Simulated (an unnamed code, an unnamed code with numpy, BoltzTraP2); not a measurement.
## Strain and the band edges of Rb3SeF (invented, antiperovskite type)

Aim: how do the band edges of Rb3SeF (invented, antiperovskite type) move and split under small strains? The cell was relaxed beforehand at this level; its volume lies 23.4 % under that of the starting entry.

Calculated with the unnamed code; DFT PBEsol, scalar-relativistic, plane waves, PAW.

This is a report of a sequence of runs, with most program output left out.

**1. Starting point**

It takes space group Pm-3m (No. 221, cubic). The conventional cell has a = 6.404 Å, b = 6.404 Å, c = 6.404 Å, α = 90.00°, β = 90.00°, γ = 90.00°. Nearest to F lie 12 Rb at 4.53 Å. Se has 6 Rb at 3.20 Å nearest. Nearest to Rb lie 2 Se at 3.20 Å. Farther neighbours and most contacts between anions are not listed.

**2. Tight relaxation**

The runs that follow take small differences, which need a base closer to rest than an ordinary relaxation gives.

Input file input.yaml:

```yaml
crystal:
  lattice:
    - [6.4041986386, 0.0, 0.0]
    - [0.0, 6.4041986386, 0.0]
    - [0.0, 0.0, 6.4041986386]
  atoms:
    - { symbol: F, position: [0.0, 0.0, 0.0] }
    - { symbol: Se, position: [0.5, 0.5, 0.5] }
    - { symbol: Rb, position: [0.5, 0.5, 0.0] }
    - { symbol: Rb, position: [0.5, 0.0, 0.5] }
    - { symbol: Rb, position: [0.0, 0.5, 0.5] }
kpoints:
  mp_grid: { grid: [4, 4, 4] }
hamiltonian:
  xc: pbesol
scf:
  occupations: { method: fixed }
output:
  forces: true
  stress: true
  eigenvalues: true
relax:
  adjacent_minimum: "off"
  f_tol: 0.001
  max_steps: 60
  cell: { stress_tol: 0.01 }
```

Command:

```sh
> dft run input.yaml --threads 4 --pin off --max-ram 9216MiB --backend cpu --events-out ev --progress --plain --runs-dir out
```

Run time: 3.1 s. Hardware: 4 threads of Arm Neoverse V2, shared host; peak memory 0.58 GiB; 11 s of CPU time.

Little changed from the start: no atom moved by 0.005 Å and no cell edge by 0.1 %.

Numbers from this step:

```yaml
free_energy: -15878.9390 eV
pressure: -0.005741 GPa
energy_per_atom: -3175.7878 eV
volume_per_atom: 52.53 Å³
vbm_k: 0, 0, 0
cbm_k: 0, 0, 0
gap_on_the_ground_state_mesh: 1.592 eV
direct_gap_on_the_ground_state_mesh: 1.592 eV
```

**3. Effective masses**

Central differences along 13 directions give the curvature at each extremum. Two step lengths are used, which the caption names.

input.yaml, the sections that differ from step 2:

```yaml
scf:
  occupations: { method: gaussian, width: 0.01 }
  n_extra_bands: 11
output:
  eigenvalues: true
  eigenstates:
    kpoints:
      - [0.0, 0.0, 0.0]
      - [0.008154079, 0.0, 0.0]
      - [0.0, 0.008154079, 0.0]
      - [0.0, 0.0, 0.008154079]
      - [0.005765805, 0.005765805, 0.0]
      - [0.005765805, -0.005765805, 0.0]
      - [0.005765805, 0.0, 0.005765805]
      - [0.005765805, 0.0, -0.005765805]
      [... 98 more points cut here ...]
checkpoint:
  read: start.run
  write: ck
  compress: false
  write_wavefunctions: false
  write_every: 100000
# crystal, kpoints, hamiltonian: as in step 2
# relax: removed
```

The job ended after 13 s (4 threads; peak memory 0.77 GiB; 50 s of CPU time).

This step gave:

* free energy: -15878.9394 eV
* energy per atom: -3175.7879 eV
* gap: 1.59 eV
* gap on the ground-state mesh: 1.590 eV
* direct gap on the ground-state mesh: 1.590 eV
* least direct gap at the extrema: 1.59 eV

Principal masses from central differences at 0.008 and 0.03 1/Å; none where several bands meet, where no mass tensor could be fitted or where the gap at the point is too small for a parabola. Band extrema:

| band | point | k1 | k2 | k3 | valleys in the zone | degeneracy | E - E_VBM (eV) | direct gap there (eV) | m1 (m_e) | m2 (m_e) | m3 (m_e) | DOS mass of one valley (m_e) | conductivity mass (m_e) | non-parabolicity (1/eV) |
| --- | --- | --- | --- | --- | --- | --- | --- | --- | --- | --- | --- | --- | --- | --- |
| conduction | Γ | 0 | 0 | 0 | 1 | 1 | 1.59 | 1.59 | 0.47 | 0.47 | 0.47 | 0.47 | 0.47 | - |
| valence | Γ | 0 | 0 | 0 | 1 | 3 | 0 | 1.59 | - | - | - | - | - | - |

The refined gap is 1.590 eV, within a few meV of the value on the ground-state mesh. The valence top is threefold here, which spin–orbit coupling would split.

**4. Strained cell: uniform, +0.5 %**

Uniform scaling of the cell gives the volume potentials and the stiffness against it.

The cell differs from the one that the last finished run ended in (a 6.404 → 6.436 Å, b 6.404 → 6.436 Å, c 6.404 → 6.436 Å).

Input file input.yaml:

```yaml
crystal:
  lattice:
    - [6.4362196318, 0.0, 0.0]
    - [0.0, 6.4362196318, 0.0]
    - [0.0, 0.0, 6.4362196318]
  atoms:
    - { symbol: F, position: [0.0, 0.0, 0.0] }
    - { symbol: Se, position: [0.5, 0.5, 0.5] }
    - { symbol: Rb, position: [0.5, 0.5, 0.0] }
    - { symbol: Rb, position: [0.5, 0.0, 0.5] }
    - { symbol: Rb, position: [0.0, 0.5, 0.5] }
kpoints:
  mp_grid: { grid: [4, 4, 4] }
hamiltonian:
  xc: pbesol
scf:
  occupations: { method: gaussian, width: 0.01 }
  n_extra_bands: 9
output:
  forces: true
  stress: true
  eigenvalues: true
  eigenstates: { kpoints: [[0.0, 0.0, 0.0], [0.0, 0.0, 0.0]] }
  write_potential: true
  volumetric_format: npy
```

Elapsed: 2.2 s, on 4 threads; peak memory 0.57 GiB; 7.9 s of CPU time.

From the run's Fermi level; bands 1 to 25 are filled. Levels at the listed points:

| k1 | k2 | k3 | band 23 (eV) | band 24 (eV) | band 25 (eV) | band 26 (eV) | band 27 (eV) | band 28 (eV) |
| --- | --- | --- | --- | --- | --- | --- | --- | --- |
| 0 | 0 | 0 | -0.8012 | -0.8012 | -0.8012 | 0.8012 | 3.09 | 3.09 |
| 0 | 0 | 0 | -0.8012 | -0.8012 | -0.8012 | 0.8012 | 3.09 | 3.09 |

The pressure is -0.15 GPa.

The run ends at a pressure of -0.15 GPa.

**5. Strained cell: uniform, -0.5 %**

The opposite sign, so that central differences cancel the even orders.

The cell differs from the one that the last finished run ended in (a 6.436 → 6.372 Å, b 6.436 → 6.372 Å, c 6.436 → 6.372 Å).

input.yaml: that of step 4 with these lines changed.

```diff
@@ -2,5 +2,5 @@
   lattice:
-    - [6.4362196318, 0.0, 0.0]
-    - [0.0, 6.4362196318, 0.0]
-    - [0.0, 0.0, 6.4362196318]
+    - [6.3721776454, 0.0, 0.0]
+    - [0.0, 6.3721776454, 0.0]
+    - [0.0, 0.0, 6.3721776454]
   atoms:
```

The job ended after 2.1 s (4 threads; peak memory 0.57 GiB).

From the run's Fermi level; bands 1 to 25 are filled. Levels at the listed points:

| k1 | k2 | k3 | band 23 (eV) | band 24 (eV) | band 25 (eV) | band 26 (eV) | band 27 (eV) | band 28 (eV) |
| --- | --- | --- | --- | --- | --- | --- | --- | --- |
| 0 | 0 | 0 | -0.7909 | -0.7909 | -0.7909 | 0.7908 | 3.092 | 3.092 |
| 0 | 0 | 0 | -0.7909 | -0.7909 | -0.7909 | 0.7908 | 3.092 | 3.092 |

The pressure is 0.15 GPa.

The run ends at a pressure of 0.15 GPa.

**6. Strained cell: along z, +0.5 %**

A stretch along z lowers the symmetry: it can split degenerate edges and shift valleys on the z axis against those on x and y.

The cell differs from the one that the last finished run ended in (a 6.372 → 6.404 Å, b 6.372 → 6.404 Å, c 6.372 → 6.436 Å).

input.yaml: that of step 5 with these lines changed.

```diff
@@ -2,5 +2,5 @@
   lattice:
-    - [6.3721776454, 0.0, 0.0]
-    - [0.0, 6.3721776454, 0.0]
-    - [0.0, 0.0, 6.3721776454]
+    - [6.4041986386, 0.0, 0.0]
+    - [0.0, 6.4041986386, 0.0]
+    - [0.0, 0.0, 6.4362196318]
   atoms:
```

Wall time 3.4 s (4 threads); peak memory 0.6 GiB.

From the run's Fermi level; bands 1 to 25 are filled. Levels at the listed points:

| k1 | k2 | k3 | band 23 (eV) | band 24 (eV) | band 25 (eV) | band 26 (eV) | band 27 (eV) | band 28 (eV) |
| --- | --- | --- | --- | --- | --- | --- | --- | --- |
| 0 | 0 | 0 | -0.8156 | -0.7945 | -0.7945 | 0.7944 | 3.076 | 3.099 |
| 0 | 0 | 0 | -0.8156 | -0.7945 | -0.7945 | 0.7944 | 3.076 | 3.099 |

At this level the gap is 1.59 eV on the k-mesh of the self-consistent run, which can miss the band edges.

**7. Strained cell: along z, -0.5 %**

The cell differs from the one that the last finished run ended in (c 6.436 → 6.372 Å).

input.yaml: that of step 6 with these lines changed.

```diff
@@ -4,3 +4,3 @@
     - [0.0, 6.4041986386, 0.0]
-    - [0.0, 0.0, 6.4362196318]
+    - [0.0, 0.0, 6.3721776454]
   atoms:
```

It took 3.3 s on 4 threads; peak memory 0.6 GiB.

From the run's Fermi level; bands 1 to 25 are filled. Levels at the listed points:

| k1 | k2 | k3 | band 23 (eV) | band 24 (eV) | band 25 (eV) | band 26 (eV) | band 27 (eV) | band 28 (eV) |
| --- | --- | --- | --- | --- | --- | --- | --- | --- |
| 0 | 0 | 0 | -0.8093 | -0.8093 | -0.7871 | 0.7871 | 3.072 | 3.096 |
| 0 | 0 | 0 | -0.8093 | -0.8093 | -0.7871 | 0.7871 | 3.072 | 3.096 |

The run ends at a pressure of 0.05 GPa.

**8. Strained cell: shear along [111], +0.5 %**

A shear along [111] gives the trigonal potential and C44.

The cell differs from the one that the last finished run ended in (c 6.372 → 6.404 Å, α 90.0 → 89.4°, β 90.0 → 89.4°, γ 90.0 → 89.4°).

input.yaml: that of step 7 with these lines changed.

```diff
@@ -2,5 +2,5 @@
   lattice:
-    - [6.4041986386, 0.0, 0.0]
-    - [0.0, 6.4041986386, 0.0]
-    - [0.0, 0.0, 6.3721776454]
+    - [6.4041986386, 0.0320209932, 0.0320209932]
+    - [0.0320209932, 6.4041986386, 0.0320209932]
+    - [0.0320209932, 0.0320209932, 6.4041986386]
   atoms:
```

Elapsed: 3 s, on 4 threads; peak memory 0.58 GiB.

From the run's Fermi level; bands 1 to 25 are filled. Levels at the listed points:

| k1 | k2 | k3 | band 23 (eV) | band 24 (eV) | band 25 (eV) | band 26 (eV) | band 27 (eV) | band 28 (eV) |
| --- | --- | --- | --- | --- | --- | --- | --- | --- |
| 0 | 0 | 0 | -0.7968 | -0.7958 | -0.7958 | 0.7957 | 3.091 | 3.091 |
| 0 | 0 | 0 | -0.7968 | -0.7958 | -0.7958 | 0.7957 | 3.091 | 3.091 |

The run ends at a pressure of -0.01 GPa.

**9. Strained cell: shear along [111], -0.5 %**

The cell differs from the one that the last finished run ended in (α 89.4 → 90.6°, β 89.4 → 90.6°, γ 89.4 → 90.6°).

input.yaml: that of step 8 with these lines changed.

```diff
@@ -2,5 +2,5 @@
   lattice:
-    - [6.4041986386, 0.0320209932, 0.0320209932]
-    - [0.0320209932, 6.4041986386, 0.0320209932]
-    - [0.0320209932, 0.0320209932, 6.4041986386]
+    - [6.4041986386, -0.0320209932, -0.0320209932]
+    - [-0.0320209932, 6.4041986386, -0.0320209932]
+    - [-0.0320209932, -0.0320209932, 6.4041986386]
   atoms:
```

Run time: 3 s. Hardware: 4 threads; peak memory 0.58 GiB; 11 s of CPU time.

From the run's Fermi level; bands 1 to 25 are filled. Levels at the listed points:

| k1 | k2 | k3 | band 23 (eV) | band 24 (eV) | band 25 (eV) | band 26 (eV) | band 27 (eV) | band 28 (eV) |
| --- | --- | --- | --- | --- | --- | --- | --- | --- |
| 0 | 0 | 0 | -0.7969 | -0.7969 | -0.7954 | 0.7954 | 3.09 | 3.09 |
| 0 | 0 | 0 | -0.7969 | -0.7969 | -0.7954 | 0.7954 | 3.09 | 3.09 |

The run ends at a pressure of -0.01 GPa.

**10. Deformation potentials**

Levels of different cells share no zero. Differences between bands need none; single edges are taken against the potential at the nuclei and a deep semicore band.

This step: DFT PBEsol, scalar-relativistic, plane waves, PAW (unnamed code with numpy post-processing).

This step gave:

- bulk modulus: 10 GPa
- conduction volume potential: 0.378 eV, from the deepest semicore band
- valence volume potential: -0.313 eV, from the deepest semicore band
- C11: 28.2 GPa
- C12: 0.8 GPa
- C44: 1.9 GPa
- shear deformation potential b: -1.445 eV (Bir-Pikus, valence band at Γ)
- shear deformation potential d: -0.049 eV (Bir-Pikus, valence band at Γ)
- effective acoustic potentials: 0.38, 2.45 eV, electrons and holes, as the scattering model takes them: the volume part, with a shear part where a uniaxial potential or b and d were obtained; below cubic symmetry the r.m.s. over the strain directions that were run, each counted once
- volume deformation potential of the gap: 0.691 eV, dE_gap/dlnV
- pressure coefficient of the gap: -69.3 meV/GPa

Central differences at +-0.005; hydro per unit volume strain; trig: xy = yz = xz; mean over a degenerate set; potential at the nuclei: smooth potential under a Gaussian of 0.2 Å, mean over atoms; neither reference gives absolute potentials. Deformation, by row:

| strain | band | point | kx (Å⁻¹) | ky (Å⁻¹) | kz (Å⁻¹) | dE/d(strain), from the electrostatic potential at the nuclei (eV) | the same from the deepest semicore band (eV) | lowest branch less the mean (eV) | highest branch less the mean (eV) |
| --- | --- | --- | --- | --- | --- | --- | --- | --- | --- |
| hydro | conduction | Γ | 0 | 0 | 0 | 0.564 | 0.378 | - | - |
| hydro | valence | Γ | 0 | 0 | 0 | -0.127 | -0.313 | 0 | 0 |
| zz | conduction | Γ | 0 | 0 | 0 | 0.564 | 0.372 | - | - |
| zz | valence | Γ | 0 | 0 | 0 | -0.125 | -0.316 | -2.891 | 1.445 |
| trig | conduction | Γ | 0 | 0 | 0 | 0 | 0 | - | - |
| trig | valence | Γ | 0 | 0 | 0 | -0.001 | -0.001 | -0.169 | 0.084 |

One per cent more volume, by uniform scaling, moves the gap of 1.59 eV by +7 meV.

**11. Outcome**

```
bulk modulus                            : 10 GPa
conduction volume potential             : 0.378 eV, from the deepest semicore band
valence volume potential                : -0.313 eV, from the deepest semicore band
C11                                     : 28.2 GPa
C12                                     : 0.8 GPa
C44                                     : 1.9 GPa
shear deformation potential b           : -1.445 eV (Bir-Pikus, valence band at Γ)
shear deformation potential d           : -0.049 eV (Bir-Pikus, valence band at Γ)
effective acoustic potentials           : 0.38, 2.45 eV, electrons and holes, as the scattering model takes them: the volume part, with a shear part where a uniaxial potential or b and d were obtained; below cubic symmetry the r.m.s. over the strain directions that were run, each counted once
volume deformation potential of the gap : 0.691 eV, dE_gap/dlnV
pressure coefficient of the gap         : -69.3 meV/GPa
```

What this shows: The gap changes by 0.69 eV per unit of uniform volume strain, and by -69 meV per GPa of hydrostatic pressure. Uniform shrinking of the cell narrows the gap. Differences between bands need no reference. Shifts of a single edge depend on the reference, and neither one used here is absolute. Spin–orbit coupling is left out, which can shift and split bands of the heavier elements. The structure was built on a prototype and is not known to exist; its stability against other structures was not tested. A zone-centre mode is imaginary: this structure is unstable and would distort. Heavy hole masses rest on level differences of a few meV, which the changing plane-wave count disturbs at this cutoff; they can be off by a quarter.

[Launcher and loader lines and one remark on files are left out of these logs.]

[Logs are printed without paths, hosts, clocks, repeated set-up lines and the standing remarks that a program may print on its own settings, such as how far it seeks lower states.]

[Hosts, paths, dates, database ids (printed as entryN), source tags and the programs' standing remarks are cut or masked in the printed files.]
